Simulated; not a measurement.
# Current across vacuum gaps: Li(100) / 3.5 Å vacuum / Li(100) and others, part 2 of 2

The current across several gaps between the same faces, first Li(100) / 3.5 Å vacuum / Li(100).

unnamed code; plane-wave DFT, LDA, PAW files; density and current solved under bias between two reservoirs (Landauer), atoms on ideal sites.

So far, conductance at 0 V per cell (G₀): step 2 (the sweep at 3.5 Å) 0.674; step 3 (another cell, gap 4.5 A, plane to plane) 0.369.

## Step 4: The sweep at 5.5 Å, gap 5.5 A, plane to plane

The electrodes are moved to 5.5 Å; the physical settings stay.

The cell differs from the one that the last finished run ended in (c 64.130 → 65.130 Å).

Input file input.yaml:

```yaml
crystal:
  lattice:
    - [3.51, 0.0, 0.0]
    - [0.0, 3.51, 0.0]
    - [0.0, 0.0, 65.13]
  atoms:
    - { symbol: Li, position: [0.0, 0.0, 0.107477353] }
    - { symbol: Li, position: [0.5, 0.5, 0.1344234608] }
    - { symbol: Li, position: [0.0, 0.0, 0.1613695686] }
    - { symbol: Li, position: [0.5, 0.5, 0.1883156763] }
    - { symbol: Li, position: [0.0, 0.0, 0.2152617841] }
    - { symbol: Li, position: [0.5, 0.5, 0.2422078919] }
    - { symbol: Li, position: [0.0, 0.0, 0.2691539997] }
    - { symbol: Li, position: [0.5, 0.5, 0.2961001075] }
    - { symbol: Li, position: [0.0, 0.0, 0.3230462153] }
    - { symbol: Li, position: [0.5, 0.5, 0.349992323] }
    - { symbol: Li, position: [0.0, 0.0, 0.3769384308] }
    - { symbol: Li, position: [0.5, 0.5, 0.4038845386] }
    - { symbol: Li, position: [0.0, 0.0, 0.4308306464] }
    - { symbol: Li, position: [0.5, 0.5, 0.4577767542] }
    - { symbol: Li, position: [0.5, 0.5, 0.5422232458] }
    - { symbol: Li, position: [0.0, 0.0, 0.5691693536] }
    - { symbol: Li, position: [0.5, 0.5, 0.5961154614] }
    - { symbol: Li, position: [0.0, 0.0, 0.6230615692] }
    - { symbol: Li, position: [0.5, 0.5, 0.650007677] }
    - { symbol: Li, position: [0.0, 0.0, 0.6769537847] }
    - { symbol: Li, position: [0.5, 0.5, 0.7038998925] }
    - { symbol: Li, position: [0.0, 0.0, 0.7308460003] }
    - { symbol: Li, position: [0.5, 0.5, 0.7577921081] }
    - { symbol: Li, position: [0.0, 0.0, 0.7847382159] }
    - { symbol: Li, position: [0.5, 0.5, 0.8116843237] }
    - { symbol: Li, position: [0.0, 0.0, 0.8386304314] }
    - { symbol: Li, position: [0.5, 0.5, 0.8655765392] }
    - { symbol: Li, position: [0.0, 0.0, 0.892522647] }
kpoints:
  mp_grid: { grid: [6, 6, 1] }
hamiltonian:
  xc: lda
scf:
  occupations: { method: fermi_dirac, width: 0.1 }
  max_iter: 80
output:
  current_voltage:
    leads: [[6, 8], [20, 22]]
    bias: [0.25, 0.5, 1.0]
    kmesh: [12, 12]
    de: 0.036
    electrode_ends: [13, 14]
  write_potential: true
  write_density: true
  volumetric_format: npy
```

The run is started by

```console
$ dft run input.yaml --threads 8 --pin off --max-ram 14336MiB --backend cpu --events-out ev --progress --plain --runs-dir out
```

The log of the run:

```text
[...]
Crystal: 28 atoms, lattice volume = 802.408 Å³
Basis set: ecut = 420 eV, 15621 PW (Γ)
Bands: 70, of which v1, the nominal top of the filled ones, is band 42 counted from 1 (41 counted from 0)
Symmetry: 16 space group operations
[...]
k-points: 10 of 36
[...]
k-point 2: bands = [... 38 lower, -1.1725, -1.1505, -0.6972, -0.6598, -0.2064, -0.1447, 0.2604, 0.3480, ... 24 higher]
  k-point 9: bands = [... 38 lower, 0.5572, 0.5572, 0.9156, 0.9156, 0.9198, 0.9198, 1.3763, 1.3763, ... 24 higher]
--- Current–voltage curve ---
[...]
electrodes : end at 29.82 and 35.31 Å
  density    : 125 bands, filled at a thermal energy of 1.000e-1 eV; current at 300 K
[...]
At 0 V the conductance is 1.2149e-5 S, 9.8613e13 S/m².
[key lines of the parts left out:]
SCF converged after 6 iterations
Free energy (F): -5644.362646 eV
Fermi energy:    -0.168149 eV
```

Run time: 3.5 min. Hardware: 8 threads of Arm Neoverse V2, shared host; peak memory 4.7 GiB; 22 min of CPU time.

This step gave:

| Quantity | Value |
| --- | --- |
| free energy | -5644.3626 eV |
| energy at zero smearing | -5644.1284 eV |
| Fermi energy | -0.1681 eV |
| conductance at 0 V | 9.86e13 S/m² |
| conductance at 0 V per cell | 0.1568 G₀ |
| current at 0.25 V | 3.05e-6 A |
| voltage drop at 0.25 V | 0.2316 V |
| current at 0.5 V | 6.13e-6 A |
| voltage drop at 0.5 V | 0.4629 V |
| current at 1 V | 1.20e-5 A |
| voltage drop at 1 V | 0.9213 V |
| I/V at the lowest positive bias, per cell | 0.1573 G₀ |

Cell area 12.320 Å². Current through one cell, I against bias:

```
bias (V)  current through one cell, I (μA)
   0.000                                 0
   0.250                              3.05
   0.500                              6.13
   1.000                              12.0
```

I/V at 0.25 V is 0.1573 G0 per cell, against 0.3691 at 4.5 Å.

## Step 5: The sweep at 6.5 Å, gap 6.5 A, plane to plane

The electrodes are moved to 6.5 Å; the physical settings stay.

The cell differs from the one that the last finished run ended in (c 65.130 → 66.130 Å).

Input file input.yaml:

```yaml
crystal:
  lattice:
    - [3.51, 0.0, 0.0]
    - [0.0, 3.51, 0.0]
    - [0.0, 0.0, 66.13]
  atoms:
    - { symbol: Li, position: [0.0, 0.0, 0.1058521095] }
    - { symbol: Li, position: [0.5, 0.5, 0.1323907455] }
    - { symbol: Li, position: [0.0, 0.0, 0.1589293815] }
    - { symbol: Li, position: [0.5, 0.5, 0.1854680175] }
    - { symbol: Li, position: [0.0, 0.0, 0.2120066536] }
    - { symbol: Li, position: [0.5, 0.5, 0.2385452896] }
    - { symbol: Li, position: [0.0, 0.0, 0.2650839256] }
    - { symbol: Li, position: [0.5, 0.5, 0.2916225616] }
    - { symbol: Li, position: [0.0, 0.0, 0.3181611976] }
    - { symbol: Li, position: [0.5, 0.5, 0.3446998337] }
    - { symbol: Li, position: [0.0, 0.0, 0.3712384697] }
    - { symbol: Li, position: [0.5, 0.5, 0.3977771057] }
    - { symbol: Li, position: [0.0, 0.0, 0.4243157417] }
    - { symbol: Li, position: [0.5, 0.5, 0.4508543777] }
    - { symbol: Li, position: [0.5, 0.5, 0.5491456223] }
    - { symbol: Li, position: [0.0, 0.0, 0.5756842583] }
    - { symbol: Li, position: [0.5, 0.5, 0.6022228943] }
    - { symbol: Li, position: [0.0, 0.0, 0.6287615303] }
    - { symbol: Li, position: [0.5, 0.5, 0.6553001663] }
    - { symbol: Li, position: [0.0, 0.0, 0.6818388024] }
    - { symbol: Li, position: [0.5, 0.5, 0.7083774384] }
    - { symbol: Li, position: [0.0, 0.0, 0.7349160744] }
    - { symbol: Li, position: [0.5, 0.5, 0.7614547104] }
    - { symbol: Li, position: [0.0, 0.0, 0.7879933464] }
    - { symbol: Li, position: [0.5, 0.5, 0.8145319825] }
    - { symbol: Li, position: [0.0, 0.0, 0.8410706185] }
    - { symbol: Li, position: [0.5, 0.5, 0.8676092545] }
    - { symbol: Li, position: [0.0, 0.0, 0.8941478905] }
kpoints:
  mp_grid: { grid: [6, 6, 1] }
hamiltonian:
  xc: lda
scf:
  occupations: { method: fermi_dirac, width: 0.1 }
  max_iter: 80
output:
  current_voltage:
    leads: [[6, 8], [20, 22]]
    bias: [0.25, 0.5, 1.0]
    kmesh: [12, 12]
    de: 0.036
    electrode_ends: [13, 14]
  write_potential: true
  write_density: true
  volumetric_format: npy
```

The log of the run:

```text
[...]
Crystal: 28 atoms, lattice volume = 814.728 Å³
Basis set: ecut = 420 eV, 15865 PW (Γ)
Bands: 70, of which v1, the nominal top of the filled ones, is band 42 counted from 1 (41 counted from 0)
Symmetry: 16 space group operations
[...]
k-points: 10 of 36
[...]
k-point 2: bands = [... 38 lower, -1.2057, -1.1972, -0.7257, -0.7103, -0.2281, -0.2005, 0.2444, 0.2871, ... 24 higher]
  k-point 9: bands = [... 38 lower, 0.5164, 0.5164, 0.8769, 0.8769, 0.8781, 0.8781, 1.3383, 1.3383, ... 24 higher]
--- Current–voltage curve ---
[...]
electrodes : end at 29.81 and 36.32 Å
  density    : 125 bands, filled at a thermal energy of 1.000e-1 eV; current at 300 K
[...]
At 0 V the conductance is 3.7836e-6 S, 3.0711e13 S/m².
[key lines of the parts left out:]
SCF converged after 6 iterations
Free energy (F): -5644.332754 eV
Fermi energy:    -0.207685 eV
```

Run time: 3.6 min. Hardware: 8 threads; peak memory 4.8 GiB.

Numbers from this step:

```
free energy                               : -5644.3328 eV
energy at zero smearing                   : -5644.0981 eV
Fermi energy                              : -0.2077 eV
conductance at 0 V                        : 3.07e13 S/m²
conductance at 0 V per cell               : 0.04883 G₀
current at 0.25 V                         : 9.49e-7 A
voltage drop at 0.25 V                    : 0.2444 V
current at 0.5 V                          : 1.92e-6 A
voltage drop at 0.5 V                     : 0.4886 V
current at 1 V                            : 3.85e-6 A
voltage drop at 1 V                       : 0.9753 V
I/V at the lowest positive bias, per cell : 0.04899 G₀
```

Cell area 12.320 Å². Table of current through one cell, I by bias:

| bias (V) | current through one cell, I (μA) |
| --- | --- |
| 0.000 | 0 |
| 0.250 | 0.949 |
| 0.500 | 1.92 |
| 1.000 | 3.85 |

I/V at 0.25 V is 0.04899 G0 per cell, against 0.1573 at 5.5 Å.

By hand for the two widest gaps: β = ln(0.157/0.0490) / (6.5 − 5.5) Å = 1.17 Å⁻¹, and ħ²β²/8m = 0.9525 eV Å² × β² = 1.30 eV.

## Step 6: Cost and result by level

Times are for 8 threads of Arm Neoverse V2, shared host. The runs compared:

| no. | gap (A, plane to plane) | I/V at the lowest positive bias, per cell (G₀) | current at 0.25 V (A) | current at 0.5 V (A) | time | memory (GiB) |
| --- | --- | --- | --- | --- | --- | --- |
| 1 | 3.5 | 0.6687 | 1.30e-5 | 2.54e-5 | 3.3 min | 4.8 |
| 2 | 4.5 | 0.3691 | 7.15e-6 | 1.42e-5 | 3.3 min | 4.6 |
| 3 | 5.5 | 0.1573 | 3.05e-6 | 6.13e-6 | 3.5 min | 4.7 |
| 4 | 6.5 | 0.04899 | 9.49e-7 | 1.92e-6 | 3.6 min | 4.8 |

The runs together. Transmission per spin at 0 V, zone mean against energy, zero at the Fermi level:

| energy (eV) | 3.5 | 4.5 | 5.5 | 6.5 |
| --- | --- | --- | --- | --- |
| -0.288 | 0.578 | 0.300 | 0.115 | 0.0309 |
| -0.252 | 0.582 | 0.295 | 0.112 | 0.0309 |
| -0.216 | 0.576 | 0.294 | 0.115 | 0.0325 |
| -0.180 | 0.605 | 0.313 | 0.124 | 0.0353 |
| -0.144 | 0.580 | 0.305 | 0.125 | 0.0368 |
| -0.108 | 0.640 | 0.340 | 0.138 | 0.0406 |
| -0.072 | 0.652 | 0.348 | 0.143 | 0.0430 |
| -0.036 | 0.664 | 0.358 | 0.149 | 0.0457 |
| 0.000 | 0.671 | 0.365 | 0.155 | 0.0484 |
| 0.036 | 0.693 | 0.384 | 0.165 | 0.0519 |
| 0.072 | 0.664 | 0.379 | 0.168 | 0.0543 |
| 0.108 | 0.724 | 0.414 | 0.181 | 0.0588 |
| 0.144 | 0.736 | 0.435 | 0.192 | 0.0628 |
| 0.180 | 0.744 | 0.444 | 0.198 | 0.0661 |
| 0.216 | 0.753 | 0.490 | 0.226 | 0.0742 |
| 0.252 | 0.758 | 0.489 | 0.222 | 0.0751 |
| 0.288 | 0.757 | 0.501 | 0.236 | 0.0801 |

## Step 7: Results

* I/V at 0.25 V, gap 3.5 Å: 0.6687 G0 per cell
* I/V at 0.25 V, gap 4.5 Å: 0.3691 G0 per cell
* I/V at 0.25 V, gap 5.5 Å: 0.1573 G0 per cell
* I/V at 0.25 V, gap 6.5 Å: 0.04899 G0 per cell
* decay constant β over all gaps: 0.869 Å⁻¹
* decay constant β between the two widest gaps: 1.17 Å⁻¹
* apparent barrier ħ²β²/8m from the widest gaps: 1.30 eV

Between the two widest gaps the current (at 0.25 V) falls by a factor of 3.2 per ångström (β = 1.2 Å⁻¹), an apparent barrier of 1.3 eV. The gaps are counted from plane to plane of nuclei. Over all gaps β is 0.87 Å⁻¹, lower, since the current saturates towards contact (0.67 G0 per cell at 3.5 Å). An apparent barrier under the work function is expected while the two surface potentials overlap. At 1 V the share of the bias that falls between the cuts in the two leads rises from 66 % at 3.5 Å to 97.5 % at 6.5 Å. On every other k-point the current at 4.5 Å differs by up to 1.4 % (at 0.5 V), a sign, though no proof, that the mesh serves.

[Logs are printed without paths, hosts, clocks, repeated set-up lines and the standing remarks that a program may print on its own settings, such as how far it seeks lower states.]

[Hosts, paths, dates, database ids (printed as entryN), source tags and the programs' standing remarks are cut or masked in the printed files.]
